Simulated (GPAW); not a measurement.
# Geometry or basis: what sets the conductance of thiophene-2,5-dithiol between two Ag chains

How well does thiophene-2,5-dithiol between two Ag chains conduct once its atoms have relaxed, and how much do cheaper levels lose?

Main program and level: GPAW 26.7.0; GPAW LCAO, PAW setups; relaxation of the junction within the symmetry of its start, lead ends held, in the first sound run; inputs show where later runs differ.

## 1. The starting structure

The cell holds 23 atoms: 14 Ag, 3 S, 2 H and 4 C. Cell: a = 16.522 Å, b = 9.000 Å, c = 41.102 Å, α = 90.0°, β = 90.0°, γ = 90.0°. Regions: left lead, 7 atoms (7 Ag); channel, 9 atoms (3 S, 2 H and 4 C); right lead, 7 atoms (7 Ag). Vacuum lies along a and b. The structure is stacked along c, and the current runs across the ab planes.

## 2. Relaxing the atoms

Transmission follows bond lengths closely, so the atoms between the held lead ends are relaxed first, within whatever symmetry the start has.

The input, run.py:

```python
import json
from ase import Atoms
from ase.constraints import FixAtoms
from ase.optimize import BFGS
from gpaw import GPAW, FermiDirac

device = Atoms(
    ['Ag', 'Ag', 'Ag', 'Ag', 'Ag', 'Ag', 'Ag', 'S', 'H', 'C', 'C', 'S', 'C', 'C', 'H', 'S', 'Ag', 'Ag', 'Ag', 'Ag', 'Ag', 'Ag', 'Ag'],
    positions=[
        [8.26101, 4.50000, 1.33000],
        [8.26101, 4.50000, 3.99000],
        [8.26101, 4.50000, 6.65000],
        [8.26101, 4.50000, 9.31000],
        [8.26101, 4.50000, 11.97000],
        [8.26101, 4.50000, 14.63000],
        [8.26101, 4.50000, 17.29000],
        [10.67836, 4.50000, 17.62165],
        [13.27201, 4.50000, 19.22674],
        [11.09988, 4.50000, 19.32160],
        [12.37682, 4.50000, 19.83715],
        [9.91559, 4.50000, 20.55100],
        [12.37682, 4.50000, 21.26485],
        [11.09988, 4.50000, 21.78041],
        [13.27201, 4.50000, 21.87526],
        [10.67836, 4.49999, 23.48036],
        [8.26101, 4.50000, 23.81200],
        [8.26101, 4.50000, 26.47200],
        [8.26101, 4.50000, 29.13200],
        [8.26101, 4.50000, 31.79200],
        [8.26101, 4.50000, 34.45200],
        [8.26101, 4.50000, 37.11200],
        [8.26101, 4.50000, 39.77200]],
    cell=[[16.52201, 0.0, 0.0], [0.0, 9.0, 0.0], [0.0, 0.0, 41.102]],
    pbc=True)

device.set_constraint(FixAtoms([0, 1, 2, 3, 4, 5, 17, 18, 19, 20, 21, 22]))
device.calc = GPAW(mode='lcao', basis='dzp', xc='PBE', h=0.18,
                   kpts={'size': (1, 1, 2), 'gamma': True},
                   symmetry={'tolerance': 1e-3, 'extra_ids': [1, 1, 1, 1, 1, 1, 0, 0, 0, 0, 0, 0, 0, 0, 0, 0, 0, 1, 1, 1, 1, 1, 1]},
                   occupations=FermiDirac(0.1), maxiter=250,
                   mixer=dict(beta=0.1, nmaxold=8, weight=100.0),
                   convergence=dict(density=0.0001), txt='relax.txt')
path = []
opt = BFGS(device, maxstep=0.15)
opt.attach(lambda: path.append((device.get_potential_energy(), device.positions.tolist(), device.get_forces().tolist())))
relaxed = bool(opt.run(fmax=0.05, steps=50))
json.dump(dict(relaxed=relaxed, path=path, positions=device.positions.tolist(), moments=device.get_magnetic_moments().tolist(),
               forces=device.get_forces(apply_constraint=False).tolist()), open('result.json', 'w'))
```

Run with:

```
$ OMP_NUM_THREADS=1 OPENBLAS_NUM_THREADS=1 python run.py
```

The log of the run:

```text
Step          Energy          fmax
BFGS:    0      -64.969708        2.437391
BFGS:    1      -65.119982        0.770234
BFGS:    2      -65.140430        0.363011
BFGS:    3      -65.152336        0.284382
BFGS:    4      -65.158095        0.147139
BFGS:    5      -65.160684        0.156577
BFGS:    6      -65.163620        0.193155
BFGS:    7      -65.166607        0.217351
BFGS:    8      -65.171085        0.225887
BFGS:    9      -65.174383        0.205664
BFGS:   10      -65.176435        0.114194
BFGS:   11      -65.177882        0.098766
BFGS:   12      -65.178267        0.138599
BFGS:   13      -65.178319        0.045806
```

Run time: 21 min. Hardware: 1 thread of Arm Neoverse V1, shared host; peak memory 2.9 GiB.

Step by step:

| step | energy less that of the first step (eV) | largest force (eV/Å) |
| --- | --- | --- |
| 1 | 0.0000 | 2.4374 |
| 2 | -0.1476 | 0.7702 |
| 3 | -0.1682 | 0.3630 |
| 4 | -0.1805 | 0.2844 |
| 5 | -0.1867 | 0.1471 |
| 6 | -0.1895 | 0.1566 |
| 7 | -0.1928 | 0.1932 |
| 8 | -0.1958 | 0.2174 |
| 9 | -0.2004 | 0.2259 |
| 10 | -0.2037 | 0.2057 |
| 11 | -0.2057 | 0.1142 |
| 12 | -0.2070 | 0.0988 |
| 13 | -0.2073 | 0.1386 |
| 14 | -0.2074 | 0.0458 |

The atoms that moved most (Å):

| atom | dx | dy | dz | length |
| --- | --- | --- | --- | --- |
| Ag7 | 0.081 | 0.000 | -0.023 | 0.084 |
| Ag17 | 0.081 | 0.000 | 0.023 | 0.084 |
| S12 | -0.063 | 0.000 | 0.000 | 0.063 |
| C14 | -0.036 | 0.000 | 0.047 | 0.060 |
| C10 | -0.036 | 0.000 | -0.047 | 0.060 |
| S16 | 0.034 | 0.000 | 0.032 | 0.046 |
| S8 | 0.034 | 0.000 | -0.032 | 0.046 |
| C13 | -0.018 | 0.000 | -0.010 | 0.021 |

Final coordinates:

```cif
data_structure
_symmetry_space_group_name_H-M 'P 1'
_symmetry_Int_Tables_number 1
_cell_length_a 16.5220
_cell_length_b 9.0000
_cell_length_c 41.1020
_cell_angle_alpha 90.000
_cell_angle_beta 90.000
_cell_angle_gamma 90.000
_cell_volume 6111.79
loop_
_atom_site_label
_atom_site_type_symbol
_atom_site_fract_x
_atom_site_fract_y
_atom_site_fract_z
_atom_site_occupancy
Ag1 Ag 0.50000 0.50000 0.03236 1
Ag2 Ag 0.50000 0.50000 0.09708 1
Ag3 Ag 0.50000 0.50000 0.16179 1
Ag4 Ag 0.50000 0.50000 0.22651 1
Ag5 Ag 0.50000 0.50000 0.29123 1
Ag6 Ag 0.50000 0.50000 0.35594 1
Ag7 Ag 0.50489 0.50000 0.42011 1
S8 S 0.64835 0.50000 0.42795 1
H9 H 0.80336 0.50000 0.46778 1
C10 C 0.66962 0.50000 0.46894 1
C11 C 0.74802 0.50000 0.48288 1
S12 S 0.59633 0.50000 0.50000 1
C13 C 0.74802 0.50000 0.51712 1
C14 C 0.66962 0.50000 0.53106 1
H15 H 0.80336 0.50000 0.53222 1
S16 S 0.64835 0.50000 0.57205 1
Ag17 Ag 0.50489 0.50000 0.57989 1
Ag18 Ag 0.50000 0.50000 0.64406 1
Ag19 Ag 0.50000 0.50000 0.70877 1
Ag20 Ag 0.50000 0.50000 0.77349 1
Ag21 Ag 0.50000 0.50000 0.83821 1
Ag22 Ag 0.50000 0.50000 0.90292 1
Ag23 Ag 0.50000 0.50000 0.96764 1
```

The relaxation lowered the energy of the cell by 0.207 eV (energies extrapolated to zero smearing; the optimiser's log prints free energies). The largest force left on a free atom is 0.046 eV/Å.

## 3. GPAW, dzp

The script solves lead and junction separately, takes H and S in the orbital basis, and joins semi-infinite leads through their self-energies; the dzp basis is the working standard.

This step: GPAW LCAO, PAW setups; Landauer transmission from Green's functions with principal layers (ASE), zero bias (GPAW 26.7.0).

The input, run.py:

```python
import json
import numpy as np
from ase import Atoms
from ase.transport.calculators import TransportCalculator
from gpaw import GPAW, FermiDirac
from gpaw.lcao.tools import get_lcao_hamiltonian
from scipy.linalg import eigh

# The junction with lead layers at both ends, along the third cell vector
device = Atoms(
    ['Ag', 'Ag', 'Ag', 'Ag', 'Ag', 'Ag', 'Ag', 'S', 'H', 'C', 'C', 'S', 'C', 'C', 'H', 'S', 'Ag', 'Ag', 'Ag', 'Ag', 'Ag', 'Ag', 'Ag'],
    positions=[
        [8.26101, 4.50000, 1.33000],
        [8.26101, 4.50000, 3.99000],
        [8.26101, 4.50000, 6.65000],
        [8.26101, 4.50000, 9.31000],
        [8.26101, 4.50000, 11.97000],
        [8.26101, 4.50000, 14.63000],
        [8.34180, 4.50000, 17.26750],
        [10.71197, 4.50000, 17.58958],
        [13.27317, 4.50000, 19.22679],
        [11.06347, 4.50000, 19.27439],
        [12.35881, 4.50000, 19.84749],
        [9.85251, 4.50000, 20.55100],
        [12.35881, 4.50000, 21.25451],
        [11.06347, 4.50000, 21.82762],
        [13.27317, 4.50000, 21.87521],
        [10.71197, 4.49999, 23.51243],
        [8.34180, 4.50000, 23.83450],
        [8.26101, 4.50000, 26.47200],
        [8.26101, 4.50000, 29.13200],
        [8.26101, 4.50000, 31.79200],
        [8.26101, 4.50000, 34.45200],
        [8.26101, 4.50000, 37.11200],
        [8.26101, 4.50000, 39.77200]],
    cell=[[16.52201, 0.0, 0.0], [0.0, 9.0, 0.0], [0.0, 0.0, 41.102]],
    pbc=True)

# One principal layer of the lead: the first 4 atoms of the device
lead = Atoms(
    ['Ag', 'Ag', 'Ag', 'Ag'],
    positions=[
        [8.26101, 4.50000, 1.33000],
        [8.26101, 4.50000, 3.99000],
        [8.26101, 4.50000, 6.65000],
        [8.26101, 4.50000, 9.31000]],
    cell=[[16.52201, 0.0, 0.0], [0.0, 9.0, 0.0], [0.0, 0.0, 10.64]],
    pbc=True)

settings = dict(mode='lcao', basis='dzp', xc='PBE', h=0.2,
                occupations=FermiDirac(0.1), maxiter=250,
                mixer=dict(beta=0.1, nmaxold=8, weight=100.0),
                convergence=dict(density=0.0001))
energies = np.arange(-2, 2 + 1e-9, 0.025)
eta = 0.0001
n1, n2 = 1, 1
# k and -k transmit alike, so half of the mesh across the current serves
mesh = [(i, j) for i in range(n1) for j in range(n2) if (i, j) <= (-i % n1, -j % n2)]
weights = np.array([1 if (i, j) == (-i % n1, -j % n2) else 2 for i, j in mesh]) / (n1 * n2)


def ground_state(atoms, size, txt):
    atoms.calc = GPAW(kpts={'size': size, 'gamma': True}, symmetry={'tolerance': 1e-3}, txt=txt, **settings)
    atoms.get_potential_energy()
    return atoms.calc.get_fermi_level()


def blocks(atoms, fermi, points, nz, cells):
    """H - E_F S and S between cell 0 and the cells above it, at each point across the current."""
    kz = np.arange(nz) / nz
    calc = atoms.calc.fixed_density(kpts=[(*k, z) for k in points for z in kz], symmetry='off', txt=None)
    H, S = get_lcao_hamiltonian(calc)
    H = (H - fermi * S).reshape(len(H), len(points), nz, *S.shape[1:])
    S = S.reshape(H.shape[1:])
    phases = [np.exp(-2j * np.pi * kz * R) / nz for R in cells]
    return [(np.einsum('skzij,z->ksij', H, p), np.einsum('kzij,z->kij', S, p)) for p in phases]


def pair(a, b):
    return np.block([[a, b], [b.T.conj(), a]])


def count_channels(h, s, cells, nk=240):
    """Half the number of times that the lead's bands cross each energy, unfolded to its shortest repeat."""
    b = len(h) // cells
    bands = []
    for k in (np.arange(nk + 1) + 0.5) / nk:
        hk, sk = h[:b, :b].copy(), s[:b, :b].copy()
        for R in range(1, cells):
            phase, block = np.exp(2j * np.pi * k * R), slice(R * b, (R + 1) * b)
            hk += h[:b, block] * phase + (h[:b, block] * phase).T.conj()
            sk += s[:b, block] * phase + (s[:b, block] * phase).T.conj()
        w, u = eigh(sk)
        x = u[:, w > 1e-5] / w[w > 1e-5]**0.5  # drop near-dependent combinations
        bands.append(np.r_[eigh(x.T.conj() @ hk @ x, eigvals_only=True), [1e9] * (w <= 1e-5).sum()])
    below = np.array(bands)[:, :, None] < energies
    return (below[1:] != below[:-1]).sum((0, 1)) / 2


fermi_lead = ground_state(lead, (1, 1, 11), 'lead.txt')
fermi_device = ground_state(device, (1, 1, 2), 'device.txt')
T, channels, eigen, tail, misfit, shifts = [], [], [], 0.0, 0.0, []
for first in range(0, len(mesh), 210):
    points = [(i / n1, j / n2) for i, j in mesh[first:first + 210]]
    (H0k, S0k), (H1k, S1k), (H2k, _) = blocks(lead, fermi_lead, points, 5, range(3))
    [(Hk, Sk)] = blocks(device, fermi_device, points, 2, [0])
    tail = max(tail, abs(H2k).max())
    for H0, S0, H1, S1, H, S in zip(H0k, S0k, H1k, S1k, Hk, Sk):
        n = len(S0)
        # Shift the lead onto the potential of the device's first layer
        shift = ((H[:, 0, 0] - H0[:, 0, 0]) / S0[0, 0]).real.mean()
        shifts.append(shift)
        misfit = max(misfit, abs(H[:, :n, :n] - H0 - shift * S0).max())
        Tk, Ck, Ek = [], [], []
        for s in range(len(H)):
            t = s % len(H0)  # a lead without moments serves both spins
            h1, s1 = pair(H0[t] + shift * S0, H1[t] + shift * S1), pair(S0, S1)
            leads = dict(h1=h1, s1=s1, energies=energies, eta=eta, eta1=eta, eta2=eta)
            calc = TransportCalculator(h=H[s], s=S, eigenchannels=3, **leads)
            Tk.append(calc.get_transmission())
            Ek.append(np.sort(calc.eigenchannels_ne, axis=0)[::-1])
            Ck.append(count_channels(h1, s1, 8))
        T.append(Tk)
        channels.append(Ck)
        eigen.append(Ek)
T, channels = np.array(T), np.array(channels)
mean, open_channels = np.einsum('kse,k->se', T, weights), np.einsum('kse,k->se', channels, weights)

print(f'basis functions: device {len(S)}, principal layer {n}')
print(f'Fermi level: lead {fermi_lead:.4f} eV, device {fermi_device:.4f} eV; lead shifted by {np.mean(shifts):.4f} eV')
print(f'largest coupling past the next layer {tail:.2e} eV, largest misfit of the first layer {misfit:.3f} eV')
print('  E-E_F (eV)   ' + 'T (one spin)  channels')
for e, t, c in zip(energies, mean.T, open_channels.T):
    print(f'{e:10.3f}  ', *[f'{x:11.4e}' for x in t], *[f'{x:9.4f}' for x in c])

kT = 8.617333e-5 * 300
fine = np.linspace(energies[0], energies[-1], 4001)
both = np.exp(np.interp(fine, energies, np.log(np.maximum(mean.sum(0) * 2 / len(mean), 1e-30))))
fermi = lambda mu: 1 / (1 + np.exp(np.clip((fine - mu) / kT, -200, 200)))
slope = fermi(0) * (1 - fermi(0)) / kT
G = np.trapezoid(both * slope, fine) / 2
seebeck = -np.trapezoid(both * slope * fine, fine) / (2 * G * 300) * 1e6
print(f'conductance at 300 K: {G:.5g} G0 a cell; thermopower {seebeck:.4g} uV/K')
bias = [0.1, 0.2, 0.5, 1.0, 1.5, 2.0]
current = [38.74 * np.trapezoid(both * (fermi(V / 2) - fermi(-V / 2)), fine) for V in bias]
for V, I in zip(bias, current):
    print(f'current from the zero-bias T(E) at {V} V: {I:.5g} uA')
zero = abs(energies).argmin()
json.dump(dict(energies=energies.tolist(), T=mean.tolist(), channels=open_channels.tolist(), G=G, seebeck=seebeck,
               bias=bias, current=current, tail=tail, misfit=misfit, shift=np.mean(shifts), n_device=len(S), n_lead=n,
               fermi=[fermi_lead, fermi_device], energy=device.get_potential_energy(),
               moments=device.get_magnetic_moments().tolist(), mesh=mesh, weights=weights.tolist(),
               T_k=T[:, :, zero].tolist(), eigen=np.array(eigen[0]).tolist()), open('result.json', 'w'))
```

The log of the run:

```text
basis functions: device 479, principal layer 108
Fermi level: lead -4.2287 eV, device -3.9637 eV; lead shifted by -0.0060 eV
largest coupling past the next layer 3.56e-05 eV, largest misfit of the first layer 0.069 eV
  E-E_F (eV)   T (one spin)  [channel counts left out]
    -2.000    7.4434e-01
    -1.975    7.8803e-01
    -1.950    8.3031e-01
    -1.925    8.7035e-01
    -1.900    9.0693e-01
    -1.875    9.3856e-01
    -1.850    9.6392e-01
    -1.825    9.8218e-01
    -1.800    9.9293e-01
    -1.775    9.8463e-01
    -1.750    9.8864e-01
    -1.725    9.9246e-01
    -1.700    9.5644e-01
    -1.675    7.9606e-01
    -1.650    4.9806e-01
    -1.625    2.0366e-01
[...]
1.825    1.0901e-01
     1.850    1.1196e-01
     1.875    1.1498e-01
     1.900    1.1805e-01
     1.925    1.2120e-01
     1.950    1.2441e-01
     1.975    1.2770e-01
     2.000    1.3106e-01
conductance at 300 K: 0.00039534 G0 a cell; thermopower -84.06 uV/K
current from the zero-bias T(E) at 0.1 V: 0.0031615 uA
current from the zero-bias T(E) at 0.2 V: 0.0069107 uA
current from the zero-bias T(E) at 0.5 V: 0.027298 uA
current from the zero-bias T(E) at 1.0 V: 0.12391 uA
current from the zero-bias T(E) at 1.5 V: 0.37053 uA
current from the zero-bias T(E) at 2.0 V: 0.87132 uA
```

Wall time 3.3 min (1 thread); peak memory 2.3 GiB.

This step gave:

```yaml
conductance: 3.95e-4 G₀
largest_coupling_past_the_next_principal_layer: 3.56e-5 eV
largest_misfit_of_the_first_principal_layer: 0.06893 eV
shift_that_aligns_the_lead: -0.006047 eV
basis_functions_of_the_junction: 479
basis_functions_of_a_principal_layer: 108
transmission_at_the_fermi_level_one_spin: 3.63e-4
```

One spin. The transmission, zone mean by energy, zero at the Fermi level:

| energy (eV) | transmission, zone mean |
| --- | --- |
| -2.000 | 0.744 |
| -1.800 | 0.993 |
| -1.600 | 9.0e-8 |
| -1.400 | 3.2e-10 |
| -1.200 | 3.3e-10 |
| -1.000 | 7.6e-4 |
| -0.800 | 9.0e-4 |
| -0.600 | 5.6e-4 |
| -0.400 | 2.2e-4 |
| -0.200 | 2.8e-6 |
| 0.000 | 3.6e-4 |
| 0.200 | 0.00192 |
| 0.400 | 0.00508 |
| 0.600 | 0.0108 |
| 0.800 | 0.0202 |
| 1.000 | 0.0332 |
| 1.200 | 0.0487 |
| 1.400 | 0.0658 |
| 1.600 | 0.0847 |
| 1.800 | 0.106 |
| 2.000 | 0.131 |

Not self-consistent under bias; the bias window is split evenly. Current through one cell, from the zero-bias transmission against bias:

| bias (V) | current through one cell, from the zero-bias transmission (μA) |
| --- | --- |
| 0.100 | 0.00316 |
| 0.200 | 0.00691 |
| 0.500 | 0.0273 |
| 1.000 | 0.124 |
| 1.500 | 0.371 |
| 2.000 | 0.871 |

The transmission of the three most open eigenchannels by energy, zero at the Fermi level:

| energy (eV) | channel 1 | channel 2 | channel 3 |
| --- | --- | --- | --- |
| -2.000 | 0.744 | 3.9e-4 | 1.3e-7 |
| -1.900 | 0.906 | 8.3e-4 | 4.6e-9 |
| -1.800 | 0.992 | 5.6e-4 | 1.7e-9 |
| -1.700 | 0.956 | 3.1e-10 | 0 |
| -1.600 | 9.0e-8 | 3.3e-10 | 0 |
| -1.500 | 3.2e-10 | 0 | 0 |
| -1.400 | 3.2e-10 | 0 | 0 |
| -1.300 | 3.3e-10 | 0 | 0 |
| -1.200 | 3.3e-10 | 0 | 0 |
| -1.100 | 5.6e-12 | 0 | 0 |
| -1.000 | 7.6e-4 | 4.4e-11 | 0 |
| -0.900 | 9.3e-4 | 2.3e-10 | 0 |
| -0.800 | 9.0e-4 | 2.7e-10 | 0 |
| -0.700 | 7.5e-4 | 2.9e-10 | 0 |
| -0.600 | 5.6e-4 | 3.0e-10 | 0 |
| -0.500 | 3.8e-4 | 3.1e-10 | 0 |
| -0.400 | 2.2e-4 | 3.1e-10 | 0 |
| -0.300 | 8.4e-5 | 3.1e-10 | 0 |
| -0.200 | 2.8e-6 | 3.2e-10 | 0 |
| -0.100 | 6.2e-5 | 3.2e-10 | 0 |
| 0.000 | 3.6e-4 | 3.2e-10 | 0 |
| 0.100 | 9.7e-4 | 3.3e-10 | 0 |
| 0.200 | 0.00192 | 3.3e-10 | 0 |
| 0.300 | 0.00325 | 3.3e-10 | 0 |
| 0.400 | 0.00508 | 3.3e-10 | 0 |
| 0.500 | 0.00755 | 3.3e-10 | 0 |
| 0.600 | 0.0108 | 3.4e-10 | 0 |
| 0.700 | 0.0150 | 3.4e-10 | 0 |
| 0.800 | 0.0202 | 3.4e-10 | 0 |
| 0.900 | 0.0263 | 3.4e-10 | 0 |
| 1.000 | 0.0332 | 3.4e-10 | 0 |
| 1.100 | 0.0407 | 3.4e-10 | 0 |
| 1.200 | 0.0487 | 3.4e-10 | 0 |
| 1.300 | 0.0571 | 3.4e-10 | 0 |
| 1.400 | 0.0658 | 3.4e-10 | 0 |
| 1.500 | 0.0750 | 3.3e-10 | 0 |
| 1.600 | 0.0847 | 3.3e-10 | 0 |
| 1.700 | 0.0951 | 3.3e-10 | 0 |
| 1.800 | 0.106 | 3.2e-10 | 0 |
| 1.900 | 0.118 | 3.2e-10 | 0 |
| 2.000 | 0.131 | 3.1e-10 | 0 |

Couplings past the next layer reach 3.6e-5 eV, small enough to drop; the matrix elements of the cell's first layer differ from the bulk lead's by up to 0.069 eV. That layer keeps its own values in the calculation, and only beyond it is the lead taken as perfect. The Fermi levels of lead and junction count from different zeros of potential, one for each periodic cell; with both set to zero, the small remaining shift is what aligns them. By hand: G = 3.95e-4 × 77.48 μS = 0.0306 μS, a resistance of 32646 kΩ; at 0.1 V a linear junction would pass 0.00306 μA, and the integral over the bias window gives 0.00316 μA.

(Continued in part 2 of 3.)

[Logs are printed without paths, hosts, clocks, repeated set-up lines and the standing remarks that a program may print on its own settings, such as how far it seeks lower states.]

[Hosts, paths, dates, database ids (printed as entryN), source tags and the programs' standing remarks are cut or masked in the printed files.]
